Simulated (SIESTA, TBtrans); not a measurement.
# 1 layer of Pb in Ca(111), on the host's in-plane sites: electron transport, first of a series, part 2 of 3

How does the conductance change along a series of junctions, the first being 1 layer of Pb in Ca(111), on the host's in-plane sites? The current runs along the third cell vector; the first and last atoms are layers of the leads.

SIESTA 5.4.2 and TBtrans 5.4.2; LDA, numerical atomic orbitals (SZP), PseudoDojo norm-conserving files converted to PSML; Green functions with half-infinite leads (the session's first sound run).

So far, conductance (G₀): step 4 (T(E) at 0 V, 15 atoms, case layers 1) 0.666; step 6 (2 layers of Pb in Ca(111), on the host's in-plane sites, case …) 0.788. Also open channels of the lead: step 4 1.26.

## (8) Transmission at zero bias, 15 atoms, case layers 3

This step: LDA, numerical atomic orbitals (SZP), PseudoDojo norm-conserving files converted to PSML; Hamiltonian of the periodic cell between leads' self-energies (TBtrans 5.4.2).

Input file TBT.fdf:

```
TS.Voltage 0 eV
TBT.HS DEV.TSHS
%block TBT.k
  14 0 0 0.0
  0 14 0 0.0
  0 0 1 0.0
%endblock TBT.k
%block TBT.Contour.line
  from -1.02 eV to 1.02 eV
  delta 0.04 eV
  method mid-rule
%endblock TBT.Contour.line
TBT.T.Bulk true
TBT.DOS.Gf true
TBT.T.Eig 0
TBT.Elecs.Eta 0.0001 eV
%include DEV.fdf
```

On the command line:

```console
$ OMP_NUM_THREADS=1 mpirun -n 2 tbtrans TBT.fdf > s2.tbt0.out
```

Wall time 9.4 s (2 MPI ranks of Arm Neoverse V1, shared host); peak memory 0.18 GiB.

One spin. The transmission by energy, zero at the Fermi level:

```
energy (eV)  transmission
     -1.000         0.652
     -0.920         0.606
     -0.880         0.629
     -0.800         0.593
     -0.720         0.625
     -0.640         0.691
     -0.600         0.648
     -0.520         0.646
     -0.440         0.603
     -0.360         0.601
     -0.320         0.619
     -0.240         0.606
     -0.160         0.608
     -0.120         0.604
     -0.040         0.607
      0.000         0.656
      0.040         0.644
      0.120         0.620
      0.160         0.614
      0.240         0.618
      0.320         0.716
      0.360         0.712
      0.440         0.712
      0.520         0.703
      0.600         0.647
      0.640         0.663
      0.720         0.613
      0.800         0.647
      0.880         0.618
      0.920         0.586
      1.000         0.614
```

The conductance is 0.635 G0, 4.6 % under that of the case layers 1. Per area that is a resistance of 0.00268 Ω µm², or 1.28 fΩ m² once the contact resistance of the lead's 1.218 channels (thermal mean) is taken off.

## (9) Self-consistent junction, 0 V, 18 atoms, case layers 4

This step: LDA, numerical atomic orbitals (SZP), PseudoDojo norm-conserving files converted to PSML; periodic run of the junction (SIESTA 5.4.2).

System of this step: 4 layers of Pb in Ca(111), on the host's in-plane sites. The cell holds 18 atoms: 14 Ca and 4 Pb. Its edges and angles: a = 3.903 Å, b = 3.903 Å, c = 54.263 Å, α = 90.0°, β = 90.0°, γ = 60.0°. Regions: left electrode layer, 3 atoms (3 Ca); scattering region, 12 atoms (8 Ca and 4 Pb); right electrode layer, 3 atoms (3 Ca). The structure's axis is c.

Changed here: layers 4.

Input file DEV.fdf:

```
SystemLabel DEV
NumberOfAtoms 18
NumberOfSpecies 2
%block ChemicalSpeciesLabel
  1 20 Ca
  2 82 Pb
%endblock ChemicalSpeciesLabel
LatticeConstant 1.0 Ang
%block LatticeVectors
  3.903229 0.000000 0.000000
  1.951615 3.380296 0.000000
  0.000000 0.000000 54.263138
%endblock LatticeVectors
AtomicCoordinatesFormat Ang
%block AtomicCoordinatesAndAtomicSpecies
  0.000000 0.000000 1.593487 1
  1.951615 1.126765 4.780460 1
  3.903229 2.253531 7.967434 1
  0.000000 0.000000 11.154407 1
  1.951615 1.126765 14.341381 1
  3.903229 2.253531 17.528354 1
  0.000000 0.000000 20.327530 2
  1.951615 1.126765 22.738907 2
  3.903229 2.253531 25.150284 2
  0.000000 0.000000 27.561662 2
  1.951615 1.126765 30.360837 1
  3.903229 2.253531 33.547810 1
  0.000000 0.000000 36.734784 1
  1.951615 1.126765 39.921757 1
  3.903229 2.253531 43.108731 1
  0.000000 0.000000 46.295704 1
  1.951615 1.126765 49.482678 1
  3.903229 2.253531 52.669651 1
%endblock AtomicCoordinatesAndAtomicSpecies
XC.Functional LDA
XC.Authors PW92
PAO.BasisSize SZP
PAO.EnergyShift 0.01 Ry
PAO.SplitNorm 0.15
Mesh.Cutoff 300 Ry
ElectronicTemperature 300 K
Spin non-polarized
MaxSCFIterations 200
SCF.MustConverge true
SCF.DM.Tolerance 0.0001
SCF.H.Tolerance 0.001 eV
SCF.Mixer.Method Pulay
SCF.Mixer.Weight 0.05
SCF.Mixer.History 10
WriteMullikenPop 1
%block kgrid.MonkhorstPack
  8 0 0 0.0
  0 8 0 0.0
  0 0 2 0.0
%endblock kgrid.MonkhorstPack
%block TS.Elecs
  Left
  Right
%endblock TS.Elecs
%block TS.Elec.Left
  HS ELEC.TSHS
  chemical-potential Left
  semi-inf-direction -A3
  electrode-position 1
  bulk true
  Eta 0.0001 eV
  Out-of-core true
  tbt.Out-of-core false
%endblock TS.Elec.Left
%block TS.Elec.Right
  HS ELEC.TSHS
  chemical-potential Right
  semi-inf-direction +A3
  electrode-position end -1
  bulk true
  Eta 0.0001 eV
  Out-of-core true
  tbt.Out-of-core false
%endblock TS.Elec.Right
%block TS.ChemPots
  Left
  Right
%endblock TS.ChemPots
%block TS.ChemPot.Left
  mu V/2
  contour.eq
    begin
      C-Left
      T-Left
    end
%endblock TS.ChemPot.Left
%block TS.Contour.C-Left
  part circle
  from -70.0 eV + V/2 to -10 kT + V/2
  points 40
  method g-legendre
%endblock TS.Contour.C-Left
%block TS.Contour.T-Left
  part tail
  from prev to inf
  points 10
  method g-fermi
%endblock TS.Contour.T-Left
%block TS.ChemPot.Right
  mu -V/2
  contour.eq
    begin
      C-Right
      T-Right
    end
%endblock TS.ChemPot.Right
%block TS.Contour.C-Right
  part circle
  from -70.0 eV - V/2 to -10 kT - V/2
  points 40
  method g-legendre
%endblock TS.Contour.C-Right
%block TS.Contour.T-Right
  part tail
  from prev to inf
  points 10
  method g-fermi
%endblock TS.Contour.T-Right
TS.Elecs.Neglect.Principal true
TS.Contours.Eq.Pole 2.5 eV
%block TS.Contours.nEq
  neq
%endblock TS.Contours.nEq
%block TS.Contour.nEq.neq
  part line
  from -|V|/2 - 5 kT to |V|/2 + 5 kT
  delta 0.02 eV
  method mid-rule
%endblock TS.Contour.nEq.neq
Diag.ParallelOverK true
SaveElectrostaticPotential true
DM.UseSaveDM true
SolutionMethod diagon
TS.HS.Save true
```

On the command line:

```console
$ OMP_NUM_THREADS=1 mpirun -n 2 siesta DEV.fdf > s3.scf0.out
```

Run time: 51 s. Hardware: 2 MPI ranks; peak memory 0.59 GiB.

Counted from each run's Fermi level, the end layer's on-site energies lie 0.0011 eV from those of the bulk electrode, a small step on average.

## (10) T(E) at 0 V, 18 atoms, case layers 4

This step: LDA, numerical atomic orbitals (SZP), PseudoDojo norm-conserving files converted to PSML; Hamiltonian of the periodic cell between leads' self-energies (TBtrans 5.4.2).

TBT.fdf is that of step 8.

On the command line:

```console
$ OMP_NUM_THREADS=1 mpirun -n 2 tbtrans TBT.fdf > s3.tbt0.out
```

The job ended after 10 s (2 MPI ranks; peak memory 0.19 GiB).

One spin. Transmission against energy, zero at the Fermi level:

energy (eV), transmission and a bar from the least value:
```
   -1.000      0.588 #####
   -0.960      0.562 ##
   -0.880      0.574 ###
   -0.840      0.577 ####
   -0.800      0.549 
   -0.720      0.576 ####
   -0.680      0.622 ##########
   -0.640      0.637 ############
   -0.600      0.684 ##################
   -0.560      0.668 ################
   -0.520      0.666 ################
   -0.440      0.674 #################
   -0.400      0.678 #################
   -0.360      0.655 ##############
   -0.280      0.651 ##############
   -0.240      0.664 ###############
   -0.200      0.670 ################
   -0.120      0.661 ###############
   -0.080      0.667 ################
   -0.040      0.666 ################
    0.000      0.763 #############################
    0.040      0.725 ########################
    0.080      0.764 #############################
    0.120      0.747 ##########################
    0.200      0.667 ################
    0.240      0.644 #############
    0.280      0.652 ##############
    0.360      0.589 #####
    0.400      0.659 ###############
    0.440      0.665 ###############
    0.520      0.690 ###################
    0.560      0.685 ##################
    0.640      0.734 #########################
    0.680      0.711 ######################
    0.720      0.702 #####################
    0.800      0.746 ##########################
    0.840      0.757 ############################
    0.880      0.763 #############################
    0.920      0.774 ##############################
    0.960      0.726 ########################
    1.000      0.728 ########################
```

The conductance is 0.722 G0, 8.5 % over that of the case layers 1. Per area that is a resistance of 0.00236 Ω µm², or 0.960 fΩ m² once the contact resistance of the lead's 1.218 channels (thermal mean) is taken off.

## (11) The junction at zero bias, 18 atoms, case layers 5

This step: LDA, numerical atomic orbitals (SZP), PseudoDojo norm-conserving files converted to PSML; periodic run of the junction (SIESTA 5.4.2).

System of this step: 5 layers of Pb in Ca(111), on the host's in-plane sites. The cell holds 18 atoms: 13 Ca and 5 Pb. Cell: a = 3.903 Å, b = 3.903 Å, c = 53.488 Å, α = 90.0°, β = 90.0°, γ = 60.0°. Regions: left electrode layer, 3 atoms (3 Ca); scattering region, 12 atoms (7 Ca and 5 Pb); right electrode layer, 3 atoms (3 Ca). The structure's axis is c.

Changed here: layers 5.

Edit DEV.fdf of step 9 so:

```diff
@@ -11,3 +11,3 @@
   1.951615 3.380296 0.000000
-  0.000000 0.000000 54.263138
+  0.000000 0.000000 53.487542
 %endblock LatticeVectors
@@ -25,10 +25,10 @@
   0.000000 0.000000 27.561662 2
-  1.951615 1.126765 30.360837 1
-  3.903229 2.253531 33.547810 1
-  0.000000 0.000000 36.734784 1
-  1.951615 1.126765 39.921757 1
-  3.903229 2.253531 43.108731 1
-  0.000000 0.000000 46.295704 1
-  1.951615 1.126765 49.482678 1
-  3.903229 2.253531 52.669651 1
+  1.951615 1.126765 29.973039 2
+  3.903229 2.253531 32.772214 1
+  0.000000 0.000000 35.959188 1
+  1.951615 1.126765 39.146161 1
+  3.903229 2.253531 42.333135 1
+  0.000000 0.000000 45.520108 1
+  1.951615 1.126765 48.707082 1
+  3.903229 2.253531 51.894055 1
 %endblock AtomicCoordinatesAndAtomicSpecies
```

On the command line:

```console
$ OMP_NUM_THREADS=1 mpirun -n 2 siesta DEV.fdf > s4.scf0.out
```

Run time: 53 s. Hardware: 2 MPI ranks; peak memory 0.6 GiB.

Counted from each run's Fermi level, the end layer's on-site energies lie 8.5e-4 eV from those of the bulk electrode, a small step on average.

## (12) T(E) at 0 V, 18 atoms, case layers 5

This step: LDA, numerical atomic orbitals (SZP), PseudoDojo norm-conserving files converted to PSML; Hamiltonian of the periodic cell between leads' self-energies (TBtrans 5.4.2).

TBT.fdf is that of step 10.

On the command line:

```console
$ OMP_NUM_THREADS=1 mpirun -n 2 tbtrans TBT.fdf > s4.tbt0.out
```

The job ended after 11 s (2 MPI ranks; peak memory 0.2 GiB).

One spin. Transmission against energy, zero at the Fermi level:

energy (eV), transmission and a bar from the least value:
```
   -1.000      0.642 ############
   -0.960      0.667 ##############
   -0.920      0.612 #########
   -0.800      0.596 ########
   -0.720      0.603 ########
   -0.600      0.513 
   -0.520      0.517 
   -0.440      0.534 ##
   -0.320      0.594 #######
   -0.240      0.585 #######
   -0.160      0.609 #########
   -0.040      0.622 ##########
    0.000      0.681 ###############
    0.040      0.707 ##################
    0.120      0.805 ###########################
    0.160      0.737 ####################
    0.240      0.732 ####################
    0.280      0.779 ########################
    0.320      0.750 ######################
    0.440      0.691 ################
    0.520      0.758 ######################
    0.600      0.745 #####################
    0.720      0.752 ######################
    0.800      0.786 #########################
    0.920      0.842 ##############################
    1.000      0.798 ##########################
```

The conductance is 0.675 G0, 1.4 % over that of the case layers 1. By hand: Mott's formula S = −(π²k²T/3e) d ln T/dE has the factor 7.33 µV/K × eV at 300 K; T(−0.05 eV) = 0.6215 and T(+0.05 eV) = 0.7192 give a slope of 1.46 per eV and S ≈ -10.7 µV/K, against -9.20 from the full integral. Per area that is a resistance of 0.00252 Ω µm², or 1.12 fΩ m² once the contact resistance of the lead's 1.218 channels (thermal mean) is taken off.

## (13) The junction at zero bias, 18 atoms, case layers 6

This step: LDA, numerical atomic orbitals (SZP), PseudoDojo norm-conserving files converted to PSML; periodic run of the junction (SIESTA 5.4.2).

System of this step: 6 layers of Pb in Ca(111), on the host's in-plane sites. The cell holds 18 atoms: 12 Ca and 6 Pb. Its edges and angles: a = 3.903 Å, b = 3.903 Å, c = 52.712 Å, α = 90.0°, β = 90.0°, γ = 60.0°. Regions: left electrode layer, 3 atoms (3 Ca); scattering region, 12 atoms (6 Ca and 6 Pb); right electrode layer, 3 atoms (3 Ca). The structure's axis is c.

Changed here: layers 6.

Edit DEV.fdf of step 11 so:

```diff
@@ -11,3 +11,3 @@
   1.951615 3.380296 0.000000
-  0.000000 0.000000 53.487542
+  0.000000 0.000000 52.711946
 %endblock LatticeVectors
@@ -26,9 +26,9 @@
   1.951615 1.126765 29.973039 2
-  3.903229 2.253531 32.772214 1
-  0.000000 0.000000 35.959188 1
-  1.951615 1.126765 39.146161 1
-  3.903229 2.253531 42.333135 1
-  0.000000 0.000000 45.520108 1
-  1.951615 1.126765 48.707082 1
-  3.903229 2.253531 51.894055 1
+  3.903229 2.253531 32.384416 2
+  0.000000 0.000000 35.183592 1
+  1.951615 1.126765 38.370565 1
+  3.903229 2.253531 41.557539 1
+  0.000000 0.000000 44.744512 1
+  1.951615 1.126765 47.931486 1
+  3.903229 2.253531 51.118459 1
 %endblock AtomicCoordinatesAndAtomicSpecies
```

On the command line:

```console
$ OMP_NUM_THREADS=1 mpirun -n 2 siesta DEV.fdf > s5.scf0.out
```

Elapsed: 61 s, on 2 MPI ranks; peak memory 0.62 GiB.

Counted from each run's Fermi level, the end layer's on-site energies lie 0.0062 eV from those of the bulk electrode, a small step on average.

## (14) T(E) at 0 V, 18 atoms, case layers 6

This step: LDA, numerical atomic orbitals (SZP), PseudoDojo norm-conserving files converted to PSML; Hamiltonian of the periodic cell between leads' self-energies (TBtrans 5.4.2).

TBT.fdf is that of step 12.

On the command line:

```console
$ OMP_NUM_THREADS=1 mpirun -n 2 tbtrans TBT.fdf > s5.tbt0.out
```

The job ended after 11 s (2 MPI ranks; peak memory 0.2 GiB).

One spin. The transmission by energy, zero at the Fermi level:

```
energy (eV)  transmission
     -1.000         0.503
     -0.920         0.495
     -0.800         0.534
     -0.720         0.581
     -0.640         0.652
     -0.600         0.592
     -0.520         0.676
     -0.440         0.712
     -0.320         0.651
     -0.240         0.676
     -0.160         0.693
     -0.040         0.687
      0.000         0.708
      0.040         0.716
      0.120         0.716
      0.160         0.677
      0.240         0.682
      0.320         0.641
      0.440         0.655
      0.520         0.699
      0.600         0.846
      0.640         0.871
      0.720         0.833
      0.800         0.878
      0.840         0.885
      0.920         0.826
      1.000         0.773
```

The conductance is 0.704 G0, 5.7 % over that of the case layers 1. Per area that is a resistance of 0.00242 Ω µm², or 1.02 fΩ m² once the contact resistance of the lead's 1.218 channels (thermal mean) is taken off.

## (15) Trend over the series

This step: conductance over a series of junctions (SIESTA post-processed).

The members are gathered to read the trend.

The conductance by layers:

```
layers  conductance (G0 = 2e²/h, a cell)
  1.00                             0.666
  2.00                             0.788
  3.00                             0.635
  4.00                             0.722
  5.00                             0.675
  6.00                             0.704
```

[end of part 2 of 3]

[Logs are printed without paths, hosts, clocks, repeated set-up lines and the standing remarks that a program may print on its own settings, such as how far it seeks lower states.]

[Hosts, paths, dates, database ids (printed as entryN), source tags and the programs' standing remarks are cut or masked in the printed files.]
